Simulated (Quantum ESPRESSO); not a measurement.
**SrHfO3, cubic perovskite: the electronic dielectric constant against change of volume**

How does ε∞, from linear response (ph.x, fixed occupations, ions clamped), follow the change of volume? The symmetry of the cell is held, so distortions that would lower it, which this phase may prefer, aren't tested.

Calculated with Quantum ESPRESSO 7.5, PBEsol, GBRV 1.5 ultrasoft potentials, cutoff 680 eV, Fermi–Dirac smearing 0.02 eV, k-mesh 7×7×7, no spin polarisation, no spin-orbit coupling.

Reference cell, relaxed at zero pressure with PBEsol (Pm-3m): a = 4.0997 Å, b = 4.0997 Å, c = 4.0997 Å, α = 90.00°, β = 90.00°, γ = 90.00°.

```
atom       x       y       z
  Hf  0.5000  0.5000  0.5000
  Sr  0.0000  0.0000  0.0000
   O  0.5000  0.5000  0.0000
   O  0.5000  0.0000  0.5000
   O  0.0000  0.5000  0.5000
```

| change of volume (%) | V (Å³/atom) | ε∞ | gap (eV) |
| --- | --- | --- | --- |
| −6 | 12.954 | 4.406 | 3.841 |
| −4 | 13.230 | 4.402 | 3.808 |
| 0 | 13.781 | 4.400 | 3.739 |
| 2 | 14.057 | 4.401 | 3.704 |
| 4 | 14.332 | 4.404 | 3.667 |
| 6 | 14.608 | 4.408 | 3.630 |

**Question.** Give the ε∞ and the long-wavelength refractive index at x = -2, a row left out above (x is the first column).

Least squares with ε = e0 + e1 x + e2 x² gives e0 = 4.3999, e1 = 0.00019107 and e2 = 0.0001967. At x = -2 this is 4.400, so n = √ε = 2.098. The run itself gives 4.400, so the estimate misses by 0.000, a rounding's worth.

Along the table the mean ε∞ doesn't follow the smallest gap simply. Semilocal functionals tend to give ε∞ too large, the k-mesh wasn't converged for it (a zone-centred mesh of this size overestimates it where the gap is small), and polar lattice vibrations add to the static constant, which isn't calculated here.

Wall times in the study that this comes from, which may hold more runs than are used here (Quantum ESPRESSO's pw.x, PBEsol, SrHfO3, 5 atoms, k-mesh 7×7×7, cutoff 680.3 eV), all on 8 MPI ranks of Arm Neoverse V1, shared host:

| run | runs | wall time |
| --- | --- | --- |
| cell relaxation | 1 | 19 s |
| relaxation of atoms, bands at fixed density and linear response | 7 | 86 to 97 s each |

[Logs are printed without paths, hosts, clocks, repeated set-up lines and the standing remarks that a program may print on its own settings, such as how far it seeks lower states.]
